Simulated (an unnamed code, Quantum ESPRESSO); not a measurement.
# Quantum ESPRESSO and the unnamed code on the carriers of CeO2 (invented, started as CdI2)

Aim: do two plane-wave programs agree on the gap, masses and deformation potentials of CeO2 (invented, started as CdI2)?

Main program and level: Quantum ESPRESSO 7.5 and the unnamed code; DFT PBE, scalar-relativistic, plane waves, SSSP efficiency pseudopotentials, in the first sound run; inputs show where later runs differ.

## 1. The structure

Symmetry: P-3m1, No. 164, trigonal system. The conventional cell has a = 3.621 Å, b = 3.621 Å, c = 5.416 Å, α = 90.00°, β = 90.00°, γ = 120.00°. Nearest to Ce lie 6 O at 2.28 Å. O has 3 Ce at 2.28 Å nearest. Farther neighbours and most contacts between anions are not listed.

## 2. Ground state, Quantum ESPRESSO

The self-consistent density of the unstrained cell, on which its band runs build.

Input file scf.in:

```
&control
   calculation = 'scf'
   prefix = 'x'
   outdir = './tmp'
   pseudo_dir = './pseudo'
   tprnfor = .true.
   tstress = .true.
/
&system
   ibrav = 0
   nat = 3
   ntyp = 2
   ecutwfc = 60.0
   ecutrho = 480.0
   occupations = 'fixed'
   nbnd = 14
/
&electrons
   conv_thr = 1.0d-12
   mixing_beta = 0.7
   electron_maxstep = 100
/
ATOMIC_SPECIES
 Ce    140.1160  Ce.upf
 O      15.9990  O.upf
CELL_PARAMETERS angstrom
     3.621493131    0.000000000    0.000000000
    -1.810746566    3.136305051    0.000000000
     0.000000000    0.000000000    5.416138887
ATOMIC_POSITIONS crystal
 Ce     0.000000000   0.000000000   0.000000000
 O      0.333333333   0.666666667   0.167208150
 O      0.666666667   0.333333333   0.832791850
K_POINTS automatic
 9 9 4 0 0 0
```

Run with:

```sh
$ OMP_NUM_THREADS=1 mpirun -n 4 pw.x -nk 4 -in scf.in > scf.out
```

The program printed:

```text
Program PWSCF v.7.5

     This program is part of the open-source Quantum ESPRESSO suite
     for quantum simulation of materials; please cite
         "P. Giannozzi et al., J. Phys.:Condens. Matter 21 395502 (2009);
         "P. Giannozzi et al., J. Phys.:Condens. Matter 29 465901 (2017);
         "P. Giannozzi et al., J. Chem. Phys. 152 154105 (2020);
     in publications or presentations arising from this work. More details at

     file Ce.upf: wavefunction(s)  6S 0P 5D 0D 4F 0F renormalized
     file O.upf: wavefunction(s)  2P renormalized
     Message from routine setup:
     using ibrav=0 with symmetry is DISCOURAGED, use correct ibrav instead

     G-vector sticks info
     --------------------
     sticks:   dense  smooth     PW     G-vecs:    dense   smooth      PW
     Sum        1555     769    235                73685    26067    4161

     Using Slab Decomposition

     bravais-lattice index     =            0
     lattice parameter (alat)  =       6.8436  a.u.
     unit-cell volume          =     415.1379 (a.u.)^3
     number of atoms/cell      =            3
     number of atomic types    =            2
     number of electrons       =        24.00
     number of Kohn-Sham states=           14
     kinetic-energy cutoff     =      60.0000  Ry
     charge density cutoff     =     480.0000  Ry
     scf convergence threshold =      1.0E-12
     mixing beta               =       0.7000
     number of iterations used =            8  plain     mixing
     Exchange-correlation= SLA  PW   PBX  PBC
                           (   1   4   3   4   0   0   0)

     celldm(1)=   6.843630  celldm(2)=   0.000000  celldm(3)=   0.000000
     celldm(4)=   0.000000  celldm(5)=   0.000000  celldm(6)=   0.000000

     crystal axes: (cart. coord. in units of alat)
               a(1) = (   1.000000   0.000000   0.000000 )
               a(2) = (  -0.500000   0.866025   0.000000 )
               a(3) = (   0.000000   0.000000   1.495554 )

     reciprocal axes: (cart. coord. in units 2 pi/alat)
               b(1) = (  1.000000  0.577350 -0.000000 )
               b(2) = (  0.000000  1.154701  0.000000 )
               b(3) = (  0.000000 -0.000000  0.668648 )

     PseudoPot. # 1 for Ce read from file:
     ./pseudo/Ce.upf
     Pseudo is Projector augmented-wave + core cor, Zval = 12.0
     Shape of augmentation charge: BESSEL
     Using radial grid of 1102 points,  8 beta functions with:
                l(1) =   0
                l(2) =   0
                l(3) =   1
                l(4) =   1
                l(5) =   2
                l(6) =   2
                l(7) =   3
                l(8) =   3
     Q(r) pseudized with 0 coefficients

     PseudoPot. # 2 for O  read from file:
     ./pseudo/O.upf
     Pseudo is Projector augmented-wave + core cor, Zval =  6.0
     Shape of augmentation charge: BESSEL
     Using radial grid of 1095 points,  4 beta functions with:
                l(1) =   0
                l(2) =   0
                l(3) =   1
                l(4) =   1
     Q(r) pseudized with 0 coefficients

     atomic species   valence    mass     pseudopotential
     Ce               12.00   140.11600     Ce( 1.00)
     O                 6.00    15.99900     O ( 1.00)

     12 Sym. Ops., with inversion, found

   Cartesian axes

     site n.     atom                  positions (alat units)
         1        Ce     tau(   1) = (   0.0000000   0.0000000   0.0000000  )
         2        O      tau(   2) = (  -0.0000000   0.5773503   0.2500688  )
         3        O      tau(   3) = (   0.5000000   0.2886751   1.2454853  )

     number of k points=    43
                       cart. coord. in units 2pi/alat
        k(    1) = (   0.0000000   0.0000000   0.0000000), wk =   0.0061728
        k(    2) = (   0.0000000   0.0000000   0.1671621), wk =   0.0123457
        k(    3) = (   0.0000000   0.0000000  -0.3343242), wk =   0.0061728
        k(    4) = (   0.0000000   0.1283001   0.0000000), wk =   0.0370370
        k(    5) = (   0.0000000   0.1283001   0.1671621), wk =   0.0370370
        k(    6) = (   0.0000000   0.1283001  -0.3343242), wk =   0.0370370
        k(    7) = (   0.0000000   0.2566001   0.0000000), wk =   0.0370370
        k(    8) = (   0.0000000   0.2566001   0.1671621), wk =   0.0370370
        k(    9) = (   0.0000000   0.2566001  -0.3343242), wk =   0.0370370
        k(   10) = (   0.0000000   0.3849002   0.0000000), wk =   0.0370370
        k(   11) = (   0.0000000   0.3849002   0.1671621), wk =   0.0370370
        k(   12) = (   0.0000000   0.3849002  -0.3343242), wk =   0.0370370
        k(   13) = (   0.0000000   0.5132002   0.0000000), wk =   0.0370370
        k(   14) = (   0.0000000   0.5132002   0.1671621), wk =   0.0370370
        k(   15) = (   0.0000000   0.5132002  -0.3343242), wk =   0.0370370
        k(   16) = (   0.1111111   0.1924501   0.0000000), wk =   0.0370370
[...]
k(   36) = (   0.3333333   0.5773503  -0.3343242), wk =   0.0123457
        k(   37) = (   0.0000000   0.1283001  -0.1671621), wk =   0.0370370
        k(   38) = (   0.0000000   0.2566001  -0.1671621), wk =   0.0370370
        k(   39) = (   0.0000000   0.3849002  -0.1671621), wk =   0.0370370
        k(   40) = (   0.0000000   0.5132002  -0.1671621), wk =   0.0370370
        k(   41) = (  -0.1111111   0.3207501  -0.1671621), wk =   0.0740741
        k(   42) = (  -0.1111111   0.4490502  -0.1671621), wk =   0.0740741
        k(   43) = (  -0.2222222   0.5132002  -0.1671621), wk =   0.0740741

     Dense  grid:    73685 G-vectors     FFT dimensions: (  48,  48,  72)

     Smooth grid:    26067 G-vectors     FFT dimensions: (  36,  36,  54)

     Initial potential from superposition of free atoms

     starting charge      23.9930, renormalised to      24.0000
     Starting wfcs are   40 randomized atomic wfcs
     Checking if some PAW data can be deallocated...

     per-process dynamical memory:    64.4 Mb

     Self-consistent Calculation

     iteration #  1     ecut=    60.00 Ry     beta= 0.70
     Davidson diagonalization with overlap
     ethr =  1.00E-02,  avg # of iterations =  1.6

     total energy              =    -563.26139236 Ry
     estimated scf accuracy    <       1.96018221 Ry

     iteration #  2     ecut=    60.00 Ry     beta= 0.70
     Davidson diagonalization with overlap
     ethr =  8.17E-03,  avg # of iterations =  7.3

     total energy              =    -558.09033808 Ry
     estimated scf accuracy    <      89.97101440 Ry

     iteration #  3     ecut=    60.00 Ry     beta= 0.70
     Davidson diagonalization with overlap
     ethr =  8.17E-03,  avg # of iterations =  9.8

[...]
total energy              =    -565.78564844 Ry
     estimated scf accuracy    <          4.9E-12 Ry

     iteration # 50     ecut=    60.00 Ry     beta= 0.70
     Davidson diagonalization with overlap
     ethr =  1.00E-13,  avg # of iterations =  1.0

     End of self-consistent calculation

          k = 0.0000 0.0000 0.0000 (  3283 PWs)   bands (ev):

   -27.7508 -12.5187 -11.0517  -9.8593  -9.8593  -8.1179   1.5382   1.5382
     2.3318   3.8100   4.0728   4.0728   6.7087   6.8922

          k = 0.0000 0.0000 0.1672 (  3271 PWs)   bands (ev):

   -27.7506 -12.5284 -11.0435  -9.8591  -9.8591  -8.1189   1.5415   1.5415
     2.4726   3.6503   4.0656   4.0656   6.6914   6.8939

          k = 0.0000 0.0000-0.3343 (  3326 PWs)   bands (ev):

   -27.7505 -12.5379 -11.0354  -9.8589  -9.8589  -8.1200   1.5447   1.5447
     2.6646   3.4401   4.0583   4.0583   6.6758   6.8956

          k = 0.0000 0.1283 0.0000 (  3279 PWs)   bands (ev):

   -27.7232 -12.4455 -11.7319  -9.9133  -9.2047  -8.2919   1.6972   1.7936
     2.4142   3.7845   3.9849   4.0732   6.7271   6.9057

          k = 0.0000 0.1283 0.1672 (  3269 PWs)   bands (ev):

   -27.7231 -12.4541 -11.7279  -9.9131  -9.2011  -8.2926   1.6965   1.7839
     2.5304   3.6830   3.9734   4.0720   6.7103   6.9008

          k = 0.0000 0.1283-0.3343 (  3274 PWs)   bands (ev):

   -27.7229 -12.4638 -11.7219  -9.9129  -9.1983  -8.2939   1.7022   1.7820
     2.6788   3.4833   4.0245   4.0599   6.6954   6.8934

          k = 0.0000 0.2566 0.0000 (  3265 PWs)   bands (ev):

   -27.6522 -12.7418 -12.1344 -10.0456  -9.0130  -8.0763   2.0886   2.2896
     2.6598   3.5757   4.0613   4.0894   6.7744   6.8697

          k = 0.0000 0.2566 0.1672 (  3270 PWs)   bands (ev):

   -27.6521 -12.7371 -12.1451 -10.0453  -9.0121  -8.0716   2.0813   2.2222
     2.6900   3.7307   3.9695   4.0958   6.7598   6.8719

          k = 0.0000 0.2566-0.3343 (  3262 PWs)   bands (ev):

   -27.6519 -12.7386 -12.1472 -10.0451  -9.0124  -8.0710   2.0870   2.2608
     2.6880   3.5776   4.0816   4.1163   6.7483   6.8750

          k = 0.0000 0.3849 0.0000 (  3252 PWs)   bands (ev):

   -27.5691 -13.4636 -11.7629 -10.1889  -9.6462  -7.3867   2.2269   2.4971
     3.2788   3.6414   4.1514   4.2187   6.8286   6.8443

          k = 0.0000 0.3849 0.1672 (  3250 PWs)   bands (ev):

   -27.5690 -13.4605 -11.7718 -10.1886  -9.6462  -7.3818   2.1443   2.4817
     3.2165   3.8253   4.1658   4.2253   6.8179   6.8465

          k = 0.0000 0.3849-0.3343 (  3252 PWs)   bands (ev):

   -27.5689 -13.4597 -11.7743 -10.1882  -9.6492  -7.3820   2.1382   2.4818
     3.2074   3.7940   4.1571   4.3167   6.8118   6.8497

          k = 0.0000 0.5132 0.0000 (  3240 PWs)   bands (ev):

   -27.5136 -13.8635 -11.3233 -10.2787 -10.2509  -6.9975   2.0025   2.7257
     3.7956   3.9070   4.2283   4.2332   6.8184   6.8428

          k = 0.0000 0.5132 0.1672 (  3244 PWs)   bands (ev):

   -27.5135 -13.8614 -11.3288 -10.2783 -10.2530  -6.9953   1.9368   2.7077
     3.7977   3.9551   4.2483   4.2902   6.8206   6.8418

          k = 0.0000 0.5132-0.3343 (  3260 PWs)   bands (ev):

   -27.5134 -13.8600 -11.3302 -10.2780 -10.2582  -6.9955   1.8940   2.6970
     3.8577   3.9897   4.2529   4.2828   6.8253   6.8413

          k = 0.1111 0.1925 0.0000 (  3275 PWs)   bands (ev):

   -27.6739 -12.4112 -12.3195 -10.0549  -8.5552  -8.5484   1.9776   2.2159
     2.5358   3.7302   3.8096   4.1805   6.7594   6.8820

          k = 0.1111 0.1925 0.1672 (  3266 PWs)   bands (ev):

[...]
k = 0.1111 0.1925-0.3343 (  3258 PWs)   bands (ev):

[...]
k = 0.1111 0.3208 0.0000 (  3260 PWs)   bands (ev):

[...]
k = 0.1111 0.3208 0.1672 (  3259 PWs)   bands (ev):

[...]
k = 0.1111 0.3208-0.3343 (  3258 PWs)   bands (ev):

[...]
k = 0.1111 0.4491 0.0000 (  3252 PWs)   bands (ev):

[...]
k = 0.1111 0.4491 0.1672 (  3260 PWs)   bands (ev):

[...]
k = 0.1111 0.4491-0.3343 (  3252 PWs)   bands (ev):

[...]
k = 0.1111 0.5774 0.0000 (  3256 PWs)   bands (ev):

[...]
k = 0.1111 0.5774 0.1672 (  3249 PWs)   bands (ev):

[...]
k = 0.1111 0.5774-0.3343 (  3244 PWs)   bands (ev):

[...]
k = 0.2222 0.3849 0.0000 (  3250 PWs)   bands (ev):

[...]
k = 0.2222 0.3849 0.1672 (  3256 PWs)   bands (ev):

[...]
k = 0.2222 0.3849-0.3343 (  3256 PWs)   bands (ev):

[...]
k = 0.2222 0.5132 0.0000 (  3262 PWs)   bands (ev):

[...]
k = 0.2222 0.5132 0.1672 (  3257 PWs)   bands (ev):

[...]
k = 0.2222 0.5132-0.3343 (  3244 PWs)   bands (ev):

[...]
k = 0.3333 0.5774 0.0000 (  3252 PWs)   bands (ev):

[...]
k = 0.3333 0.5774 0.1672 (  3261 PWs)   bands (ev):

[...]
k = 0.3333 0.5774-0.3343 (  3252 PWs)   bands (ev):

   -27.4742 -13.1823 -13.1823 -10.3016  -8.1724  -8.1724   2.9389   3.4225
[...]
k = 0.0000 0.1283-0.1672 (  3269 PWs)   bands (ev):

   -27.7231 -12.4554 -11.7258  -9.9131  -9.2018  -8.2931   1.7029   1.7895
[...]
k = 0.0000 0.2566-0.1672 (  3270 PWs)   bands (ev):

   -27.6521 -12.7432 -12.1365 -10.0454  -9.0132  -8.0756   2.0943   2.3340
[...]
k = 0.0000 0.3849-0.1672 (  3250 PWs)   bands (ev):

   -27.5690 -13.4628 -11.7654 -10.1886  -9.6492  -7.3869   2.2202   2.4972
     3.2657   3.6285   4.1427   4.2960   6.8229   6.8475

          k = 0.0000 0.5132-0.1672 (  3244 PWs)   bands (ev):

   -27.5135 -13.8621 -11.3247 -10.2784 -10.2561  -6.9977   1.9562   2.7148
     3.8801   3.9301   4.2113   4.2379   6.8217   6.8440

          k =-0.1111 0.3208-0.1672 (  3259 PWs)   bands (ev):

   -27.5965 -13.1341 -12.1160 -10.2661  -8.9877  -7.8201   2.4198   2.4961
     2.8520   3.5413   4.0056   4.3132   6.8003   6.8732

          k =-0.1111 0.4491-0.1672 (  3260 PWs)   bands (ev):

   -27.5267 -13.6447 -11.9086 -10.3750  -9.4400  -7.3123   2.2295   2.7751
     3.5124   3.7705   4.1149   4.3173   6.8354   6.8730

          k =-0.2222 0.5132-0.1672 (  3257 PWs)   bands (ev):

   -27.4892 -13.5587 -12.5663 -10.3392  -8.8265  -7.6165   2.5745   3.2118
     3.4659   3.9112   3.9592   4.2064   6.8670   6.9157

     highest occupied, lowest unoccupied level (ev):     4.3769    6.6758

!    total energy              =    -565.78564844 Ry
     total all-electron energy =      -783.479433 Ry
     estimated scf accuracy    <          6.0E-13 Ry

     The total energy is the sum of the following terms:
     one-electron contribution =     -80.08606359 Ry
     hartree contribution      =      53.72421923 Ry
     xc contribution           =     -28.67730269 Ry
     ewald contribution        =     -86.94479189 Ry
     one-center paw contrib.   =    -423.80170950 Ry

     convergence has been achieved in  50 iterations

     Forces acting on atoms (cartesian axes, Ry/au):

     atom    1 type  1   force =    -0.00000000    0.00000000    0.00000000
     atom    2 type  2   force =     0.00000000   -0.00000000   -0.00003956
     atom    3 type  2   force =    -0.00000000   -0.00000000    0.00003956

     Total force =     0.000056     Total SCF correction =     0.000000

     Computing stress (Cartesian axis) and pressure

          total   stress  (Ry/bohr**3)                   (kbar)     P=       -1.21
  -0.00000931  -0.00000000  -0.00000000           -1.37       -0.00       -0.00
  -0.00000000  -0.00000931  -0.00000000           -0.00       -1.37       -0.00
   0.00000000   0.00000000  -0.00000599            0.00        0.00       -0.88

     Writing all to output data dir ./tmp/x.save/ :
     XML data file, charge density, pseudopotentials, collected wavefunctions

   JOB DONE.
```

Wall time 77 s (4 MPI ranks of Arm Neoverse V2, shared host); peak memory 0.26 GiB.

A gap read on the k-mesh alone can miss the band edges.

Numbers from this step:

* free energy: -7697.9059 eV
* energy per atom: -2565.9686 eV
* volume per atom: 20.51 Å³
* pressure: -0.1207 GPa
* gap on the ground-state mesh: 2.299 eV

At this level the gap is 2.30 eV on the k-mesh of the self-consistent run, which can miss the band edges.

(Part 1 of 4 ends here.)

[Launcher and loader lines and one remark on files are left out of these logs.]

[Logs are printed without paths, hosts, clocks, repeated set-up lines and the standing remarks that a program may print on its own settings, such as how far it seeks lower states.]

[Hosts, paths, dates, database ids (printed as entryN), source tags and the programs' standing remarks are cut or masked in the printed files.]
